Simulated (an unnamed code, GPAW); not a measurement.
# Work function of S/V(110) at several levels

Wanted: work functions and dipole of S/V(110), with the cost of each level.

Program: GPAW 26.7.0 and the unnamed code. Level of theory: GPAW, PAW setups; slab in vacuum, in the first sound run; inputs show where later runs differ. Results are calculated unless marked as measured.

### Step 1. Set-up

The cell holds 5 atoms: 4 V and 1 S. Its edges and angles: a = 2.615 Å, b = 2.615 Å, c = 26.656 Å, α = 90.0°, β = 90.0°, γ = 70.5°. Vacuum lies along c.

Structure file:

```
V S
1.0
     2.13546   -1.51000    0.00000
     2.13546    1.51000    0.00000
     0.00000    0.00000   26.65552
V S
4 1
Direct
  0.00000 0.00000 0.33764
  0.50000 0.50000 0.41775
  0.00000 0.00000 0.49787
  0.50000 0.50000 0.57798
  0.00000 0.00000 0.66236
```

### Step 2. Relaxing the atoms

The atoms are relaxed first, since the surface dipole, and with it the work function, follows the positions of the outer layers. The lowest 2 atoms are held at bulk positions and keep their forces.

File run.py:

```python
import json
import numpy as np
from ase import Atoms
from ase.constraints import FixAtoms
from ase.optimize import BFGS
from gpaw import GPAW, PW

slab = Atoms(
    ['V', 'V', 'V', 'V', 'S'],
    positions=[
        [0.00000, 0.00000, 9.00000],
        [2.13546, 0.00000, 11.13546],
        [0.00000, 0.00000, 13.27092],
        [2.13546, 0.00000, 15.40639],
        [0.00000, 0.00000, 17.65552]],
    cell=[[2.13546, -1.51, 0.0], [2.13546, 1.51, 0.0], [0.0, 0.0, 26.65552]],
    pbc=[True, True, False])

slab.calc = GPAW(mode=PW(400), xc='PBE', kpts={'size': (13, 13, 1), 'gamma': True},
                 occupations={'name': 'fermi-dirac', 'width': 0.1}, nbands='160%',
                 convergence={'density': 0.0001}, maxiter=200,
                 poissonsolver={'dipolelayer': 'xy'},
                 symmetry={'tolerance': 1e-3, 'extra_ids': [1, 1, 0, 0, 0]}, txt='slab.txt')
result = {}
slab.set_constraint(FixAtoms([0, 1]))
path = []
opt = BFGS(slab, maxstep=0.2)
opt.attach(lambda: path.append((slab.get_potential_energy(), slab.positions.tolist(), slab.get_forces().tolist())))
result['relaxed'] = bool(opt.run(fmax=0.05, steps=30))
result['path'] = path
energy = slab.get_potential_energy()
fermi = slab.calc.get_fermi_level()
v = slab.calc.get_electrostatic_potential().mean((0, 1)) - fermi
n = slab.calc.get_pseudo_density().mean((0, 1))
L = slab.cell[2, 2]
z = np.arange(len(v)) * L / len(v)
low, high = slab.positions[:, 2].min(), slab.positions[:, 2].max()
below, above = np.interp([low - 6.8, high + 6.8], z, v)
slopes = [np.interp(x, z, np.gradient(v, z)) for x in (low - 6.8, high + 6.8)]
eps = np.array([[slab.calc.get_eigenvalues(k, s) for k in range(len(slab.calc.get_ibz_k_points()))]
                for s in range(slab.calc.get_number_of_spins())]) - fermi
top, bottom = eps[eps < 0].max(), eps[eps > 0].min()
dipole = slab.get_dipole_moment()[2]
print(f'energy {energy:.4f} eV, Fermi level {fermi:.4f} eV, dipole {dipole:.5f} e A')
print(f'potential 6.8 A off the faces, from the Fermi level: lower {below:.4f} eV, upper {above:.4f} eV')
print(f'slope of the potential there: lower {slopes[0]:.5f}, upper {slopes[1]:.5f} eV/A')
print(f'nearest levels on the mesh: {top:.4f} and {bottom:.4f} eV')
print('magnetic moment', round(slab.get_magnetic_moment(), 3))
result.update(energy=energy, fermi=fermi, dipole=dipole, below=below, above=above, slopes=slopes, edges=[top, bottom],
              z=z.tolist(), v=v.tolist(), n=n.tolist(), positions=slab.positions.tolist(),
              forces=slab.get_forces(apply_constraint=False).tolist(), moments=slab.get_magnetic_moments().tolist())
json.dump(result, open('result.json', 'w'))
```

Launch:

```
$ OMP_NUM_THREADS=1 OPENBLAS_NUM_THREADS=1 python run.py
```

What it wrote:

```text
Step          Energy          fmax
BFGS:    0      -36.969382        1.752557
BFGS:    1      -37.044975        1.731893
BFGS:    2      -37.466863        0.787030
BFGS:    3      -37.461655        1.240122
BFGS:    4      -37.492723        0.472600
BFGS:    5      -37.502574        0.416172
BFGS:    6      -37.538750        0.552547
BFGS:    7      -37.545779        0.309554
BFGS:    8      -37.548514        0.262795
BFGS:    9      -37.564518        0.524562
BFGS:   10      -37.579277        0.586187
BFGS:   11      -37.604858        0.349995
BFGS:   12      -37.609514        0.106243
BFGS:   13      -37.609787        0.016896
energy -37.5176 eV, Fermi level 1.2087 eV, dipole 0.01332 e A
potential 6.8 A off the faces, from the Fermi level: lower 4.7834 eV, upper 4.3874 eV
slope of the potential there: lower 0.00017, upper -0.00012 eV/A
nearest levels on the mesh: -0.0079 and 0.0020 eV
magnetic moment 0.0
```

Elapsed: 58 min, on 1 thread of Arm Neoverse V2, shared host; peak memory 0.32 GiB.

This run has no spin polarisation, although V can carry a moment.

Step by step:

| step | energy less that of the first step (eV) | largest force (eV/Å) |
| --- | --- | --- |
| 1 | 0.0000 | 1.7526 |
| 2 | -0.0772 | 1.7319 |
| 3 | -0.5091 | 0.7870 |
| 4 | -0.5042 | 1.2401 |
| 5 | -0.5354 | 0.4726 |
| 6 | -0.5449 | 0.4162 |
| 7 | -0.5769 | 0.5525 |
| 8 | -0.5856 | 0.3096 |
| 9 | -0.5888 | 0.2628 |
| 10 | -0.6079 | 0.5246 |
| 11 | -0.6248 | 0.5862 |
| 12 | -0.6549 | 0.3500 |
| 13 | -0.6594 | 0.1062 |
| 14 | -0.6596 | 0.0169 |

The atoms that moved most (Å):

| atom | dx | dy | dz | length |
| --- | --- | --- | --- | --- |
| S5 | 0.000 | 0.000 | -0.605 | 0.605 |
| V4 | 0.000 | 0.000 | -0.098 | 0.098 |
| V3 | 0.000 | 0.000 | -0.077 | 0.077 |

The relaxed structure:

```cif
data_structure
_symmetry_space_group_name_H-M 'P 1'
_symmetry_Int_Tables_number 1
_cell_length_a 2.6154
_cell_length_b 2.6154
_cell_length_c 26.6555
_cell_angle_alpha 90.000
_cell_angle_beta 90.000
_cell_angle_gamma 70.529
_cell_volume 171.90
loop_
_atom_site_label
_atom_site_type_symbol
_atom_site_fract_x
_atom_site_fract_y
_atom_site_fract_z
_atom_site_occupancy
V1 V 0.00000 0.00000 0.33764 1
V2 V 0.50000 0.50000 0.41775 1
V3 V 0.00000 0.00000 0.49499 1
V4 V 0.50000 0.50000 0.57430 1
S5 S 0.00000 0.00000 0.63968 1
```

Numbers from this step:

- dipole along the normal: 0.01332 e·Å
- levels nearest the Fermi level on the mesh: -0.007877, 0.002007 eV from the Fermi level
- upper work function: 4.387 eV
- lower work function: 4.783 eV

The electrostatic potential energy of an electron (without an applied field's), less the Fermi level, planar mean oscillates, so the rows of the table below give means over windows of 2.13 Å about each position, cut where the curve ends. Its maxima inside the range that stand out by 2 % of the span (Å: eV): 10.0: -1.08, 12.2: -1.56, 14.3: -1.29, 16.2: -5.28. Its minima: 9.0: -19.8, 11.1: -19.7, 13.2: -19.8, 15.4: -20.5, 17.1: -28.3.

Electrostatic potential energy of an electron (without an applied field's), less the Fermi level, planar mean against z; means over each step:

| z (Å) | electrostatic potential energy of an electron (without an applied field's), less the Fermi level, planar mean (eV) |
| --- | --- |
| 1.06 | 4.77 |
| 3.19 | 4.78 |
| 5.32 | 4.76 |
| 7.46 | 1.44 |
| 9.58 | -9.35 |
| 11.71 | -9.67 |
| 13.84 | -9.46 |
| 15.97 | -14.3 |
| 18.11 | -3.51 |
| 20.23 | 4.38 |
| 22.36 | 4.39 |
| 24.50 | 4.39 |

The pseudo valence density, planar mean oscillates, so the rows of the table below give means over windows of 2.13 Å about each position, cut where the curve ends. Its maxima inside the range that stand out by 2 % of the span (Å: e/Å³): 9.0: 2.31, 11.1: 2.29, 13.2: 2.31, 15.4: 2.30, 16.6: 0.603, 17.3: 0.541. Its minima: 10.0: 0.269, 12.2: 0.291, 14.3: 0.277, 16.2: 0.441, 17.1: 0.493.

Pseudo valence density, planar mean against z; means over each step:

| z (Å) | pseudo valence density, planar mean (e/Å³) |
| --- | --- |
| 3.19 | 5.6e-6 |
| 5.32 | 8.6e-4 |
| 7.46 | 0.110 |
| 9.58 | 0.946 |
| 11.71 | 0.976 |
| 13.84 | 0.957 |
| 15.97 | 1.01 |
| 18.11 | 0.223 |
| 20.23 | 7.1e-4 |
| 22.36 | 0 |

The relaxation lowered the energy of the cell by 0.660 eV (energies extrapolated to zero smearing; the optimiser's log prints free energies). The largest force left on a free atom is 0.017 eV/Å.

### Step 3. The slab's potential

The work function is the vacuum plateau of the electrostatic potential less the Fermi level; a dipole layer lets the two faces have plateaus of their own.

run.py, as its differences from that of step 2:

```diff
@@ -3,4 +3,2 @@
 from ase import Atoms
-from ase.constraints import FixAtoms
-from ase.optimize import BFGS
 from gpaw import GPAW, PW
@@ -12,5 +10,5 @@
         [2.13546, 0.00000, 11.13546],
-        [0.00000, 0.00000, 13.27092],
-        [2.13546, 0.00000, 15.40639],
-        [0.00000, 0.00000, 17.65552]],
+        [0.00000, 0.00000, 13.19423],
+        [2.13546, -0.00000, 15.30814],
+        [0.00000, -0.00000, 17.05091]],
     cell=[[2.13546, -1.51, 0.0], [2.13546, 1.51, 0.0], [0.0, 0.0, 26.65552]],
@@ -20,12 +18,6 @@
                  occupations={'name': 'fermi-dirac', 'width': 0.1}, nbands='160%',
-                 convergence={'density': 0.0001}, maxiter=200,
+                 convergence={'density': 1e-05}, maxiter=200,
                  poissonsolver={'dipolelayer': 'xy'},
-                 symmetry={'tolerance': 1e-3, 'extra_ids': [1, 1, 0, 0, 0]}, txt='slab.txt')
+                 symmetry={'tolerance': 1e-3}, txt='slab.txt')
 result = {}
-slab.set_constraint(FixAtoms([0, 1]))
-path = []
-opt = BFGS(slab, maxstep=0.2)
-opt.attach(lambda: path.append((slab.get_potential_energy(), slab.positions.tolist(), slab.get_forces().tolist())))
-result['relaxed'] = bool(opt.run(fmax=0.05, steps=30))
-result['path'] = path
 energy = slab.get_potential_energy()
```

What it wrote:

```text
energy -37.5176 eV, Fermi level 1.2090 eV, dipole 0.01412 e A
potential 6.8 A off the faces, from the Fermi level: lower 4.7828 eV, upper 4.3878 eV
slope of the potential there: lower 0.00002, upper 0.00007 eV/A
nearest levels on the mesh: -0.0079 and 0.0020 eV
magnetic moment 0.0
```

Run time: 5.2 min. Hardware: 1 thread; peak memory 0.31 GiB.

This step gave:

```yaml
dipole_along_the_normal: 0.01412 e·Å
levels_nearest_the_fermi_level_on_the_mesh: -0.007909, 0.001992 eV from the Fermi level
upper_work_function: 4.388 eV
```

The electrostatic potential energy of an electron (without an applied field's), less the Fermi level, planar mean oscillates, so the rows of the table below give means over windows of 2.13 Å about each position, cut where the curve ends. Its maxima inside the range that stand out by 2 % of the span (Å: eV): 10.0: -1.08, 12.2: -1.56, 14.3: -1.29, 16.2: -5.28. Its minima: 9.0: -19.8, 11.1: -19.7, 13.2: -19.8, 15.4: -20.5, 17.1: -28.3.

Electrostatic potential energy of an electron (without an applied field's), less the Fermi level, planar mean against z; means over each step:

| z (Å) | electrostatic potential energy of an electron (without an applied field's), less the Fermi level, planar mean (eV) |
| --- | --- |
| 1.06 | 4.77 |
| 3.19 | 4.78 |
| 5.32 | 4.76 |
| 7.46 | 1.44 |
| 9.58 | -9.35 |
| 11.71 | -9.67 |
| 13.84 | -9.46 |
| 15.97 | -14.3 |
| 18.11 | -3.51 |
| 20.23 | 4.37 |
| 22.36 | 4.39 |
| 24.50 | 4.39 |

The pseudo valence density, planar mean oscillates, so the rows of the table below give means over windows of 2.13 Å about each position, cut where the curve ends. Its maxima inside the range that stand out by 2 % of the span (Å: e/Å³): 9.0: 2.31, 11.1: 2.29, 13.2: 2.31, 15.4: 2.30, 16.6: 0.603, 17.3: 0.541. Its minima: 10.0: 0.269, 12.2: 0.291, 14.3: 0.277, 16.2: 0.441, 17.1: 0.493.

Pseudo valence density, planar mean against z; means over each step:

| z (Å) | pseudo valence density, planar mean (e/Å³) |
| --- | --- |
| 3.19 | 5.6e-6 |
| 5.32 | 8.6e-4 |
| 7.46 | 0.110 |
| 9.58 | 0.946 |
| 11.71 | 0.976 |
| 13.84 | 0.957 |
| 15.97 | 1.01 |
| 18.11 | 0.223 |
| 20.23 | 7.0e-4 |
| 22.36 | 0 |

Force by atom:

| atom | x (eV/Å) | y (eV/Å) | z (eV/Å) | size |
| --- | --- | --- | --- | --- |
| V1 | 0.000 | 0.000 | 0.427 | 0.427 |
| V2 | 0.000 | 0.000 | -0.457 | 0.457 |
| V3 | 0.000 | 0.000 | 0.000 | 0.000 |
| V4 | 0.000 | 0.000 | 0.007 | 0.007 |
| S5 | 0.000 | 0.000 | 0.024 | 0.024 |

The potential is flat to 6.5e-5 eV/Å where it is read, so the vacuum is wide enough.

### Step 4. Self-consistent run: xc = "RPBE"

The same geometry under RPBE, to see how far the functional moves the levels against the vacuum.

run.py, as its differences from that of step 3:

```diff
@@ -16,3 +16,3 @@
 
-slab.calc = GPAW(mode=PW(400), xc='PBE', kpts={'size': (13, 13, 1), 'gamma': True},
+slab.calc = GPAW(mode=PW(400), xc='RPBE', kpts={'size': (13, 13, 1), 'gamma': True},
                  occupations={'name': 'fermi-dirac', 'width': 0.1}, nbands='160%',
```

What it wrote:

```text
energy -35.2515 eV, Fermi level 1.3188 eV, dipole 0.01351 e A
potential 6.8 A off the faces, from the Fermi level: lower 4.6621 eV, upper 4.2841 eV
slope of the potential there: lower 0.00002, upper 0.00006 eV/A
nearest levels on the mesh: -0.0082 and 0.0042 eV
magnetic moment 0.0
```

The job ended after 5.2 min (1 thread; peak memory 0.31 GiB).

This step gave:

- dipole along the normal: 0.01351 e·Å
- levels nearest the Fermi level on the mesh: -0.008218, 0.004180 eV from the Fermi level
- upper work function: 4.284 eV
- lower work function: 4.662 eV

The electrostatic potential energy of an electron (without an applied field's), less the Fermi level, planar mean oscillates, so the rows of the table below give means over windows of 2.13 Å about each position, cut where the curve ends. Its maxima inside the range that stand out by 2 % of the span (Å: eV): 10.0: -1.20, 12.2: -1.68, 14.3: -1.40, 16.2: -5.39. Its minima: 9.0: -19.9, 11.1: -19.7, 13.2: -19.9, 15.4: -20.6, 17.1: -28.4.

Table of electrostatic potential energy of an electron (without an applied field's), less the Fermi level, planar mean by z; means over each step:

z (Å), electrostatic potential energy of an electron (without an applied field's), less the Fermi level, planar mean (eV) and a bar from the least value:
```
     1.06        4.6 ##############################
     3.19        4.7 ##############################
     5.32        4.6 ##############################
     7.46        1.3 #########################
     9.58       -9.5 ########
    11.71       -9.8 #######
    13.84       -9.6 ########
    15.97      -14.4 
    18.11       -3.6 #################
    20.23        4.3 #############################
    22.36        4.3 #############################
    24.50        4.3 #############################
```

Pseudo valence density, planar mean against z:

z (Å), pseudo valence density, planar mean (e/Å³) and a bar:
```
      5.0       0.00 
      5.5       0.00 
      6.0       0.00 
      6.5       0.01 
      7.0       0.02 
      7.5       0.05 #
      8.0       0.13 ##
      8.5       0.68 #########
      9.0       2.24 ##############################
      9.5       0.75 ##########
     10.0       0.27 ####
     10.5       0.48 ######
     11.0       1.99 ###########################
     11.5       1.14 ###############
     12.0       0.32 ####
     12.5       0.43 ######
     13.0       1.87 #########################
     13.5       1.41 ###################
     14.0       0.34 ####
     14.5       0.33 ####
     15.0       1.38 ###################
     15.5       1.82 ########################
     16.0       0.46 ######
     16.5       0.55 #######
     17.0       0.52 #######
     17.5       0.51 #######
     18.0       0.19 ###
     18.5       0.04 #
     19.0       0.01 
     19.5       0.00 
     20.0       0.00 
     20.5       0.00
```

Force by atom:

| atom | x (eV/Å) | y (eV/Å) | z (eV/Å) | size |
| --- | --- | --- | --- | --- |
| V1 | 0.000 | 0.000 | 0.237 | 0.237 |
| V2 | 0.000 | 0.000 | -0.473 | 0.473 |
| V3 | 0.000 | 0.000 | 0.017 | 0.017 |
| V4 | 0.000 | 0.000 | -0.022 | 0.022 |
| S5 | 0.000 | 0.000 | 0.243 | 0.243 |

The upper face's work function is 4.284 eV, against 4.388 eV in the first plane-wave PBE run at this geometry.

### Step 5. Self-consistent run: xc = "revPBE"

The same geometry under revPBE, to see how far the functional moves the levels against the vacuum.

run.py, as its differences from that of step 4:

```diff
@@ -16,3 +16,3 @@
 
-slab.calc = GPAW(mode=PW(400), xc='RPBE', kpts={'size': (13, 13, 1), 'gamma': True},
+slab.calc = GPAW(mode=PW(400), xc='revPBE', kpts={'size': (13, 13, 1), 'gamma': True},
                  occupations={'name': 'fermi-dirac', 'width': 0.1}, nbands='160%',
```

What it wrote:

```text
energy -35.6696 eV, Fermi level 1.3015 eV, dipole 0.01402 e A
potential 6.8 A off the faces, from the Fermi level: lower 4.6777 eV, upper 4.2852 eV
slope of the potential there: lower 0.00002, upper 0.00006 eV/A
nearest levels on the mesh: -0.0085 and 0.0037 eV
magnetic moment 0.0
```

The job ended after 4.9 min (1 thread; peak memory 0.31 GiB).

Numbers from this step:

- dipole along the normal: 0.01402 e·Å
- levels nearest the Fermi level on the mesh: -0.008508, 0.003671 eV from the Fermi level
- upper work function: 4.285 eV
- lower work function: 4.678 eV

Table of electrostatic potential energy of an electron (without an applied field's), less the Fermi level, planar mean by z:

| z (Å) | electrostatic potential energy of an electron (without an applied field's), less the Fermi level, planar mean (eV) |
| --- | --- |
| 0.0 | 4.48 |
| 0.5 | 4.68 |
| 1.0 | 4.68 |
| 1.5 | 4.68 |
| 2.0 | 4.68 |
| 2.5 | 4.68 |
| 3.0 | 4.68 |
| 3.5 | 4.68 |
| 4.0 | 4.68 |
| 4.5 | 4.68 |
| 5.0 | 4.67 |
| 5.5 | 4.66 |
| 6.0 | 4.62 |
| 6.5 | 4.50 |
| 7.0 | 4.11 |
| 7.5 | 2.93 |
| 8.0 | -0.422 |
| 8.5 | -9.67 |
| 9.0 | -19.8 |
| 9.5 | -9.19 |
| 10.0 | -1.28 |
| 10.5 | -5.80 |
| 11.0 | -18.6 |
| 11.5 | -13.0 |
| 12.0 | -2.44 |
| 12.5 | -4.68 |
| 13.0 | -17.5 |
| 13.5 | -14.7 |
| 14.0 | -2.97 |
| 14.5 | -2.91 |
| 15.0 | -15.1 |
| 15.5 | -18.6 |
| 16.0 | -6.92 |
| 16.5 | -9.18 |
| 17.0 | -27.6 |
| 17.5 | -11.0 |
| 18.0 | 0.900 |
| 18.5 | 3.61 |
| 19.0 | 4.15 |
| 19.5 | 4.26 |
| 20.0 | 4.28 |
| 20.5 | 4.28 |
| 21.0 | 4.28 |
| 21.5 | 4.29 |
| 22.0 | 4.29 |
| 22.5 | 4.29 |
| 23.0 | 4.29 |
| 23.5 | 4.29 |
| 24.0 | 4.29 |
| 24.5 | 4.29 |
| 25.0 | 4.29 |
| 25.5 | 4.29 |
| 26.0 | 4.29 |
| 26.5 | 4.39 |

The upper face's work function is 4.285 eV, against 4.388 eV in the first plane-wave PBE run at this geometry.

(Part 1 of 3 ends here.)

[Logs are printed without paths, hosts, clocks, repeated set-up lines and the standing remarks that a program may print on its own settings, such as how far it seeks lower states.]

[Hosts, paths, dates, database ids (printed as entryN), source tags and the programs' standing remarks are cut or masked in the printed files.]
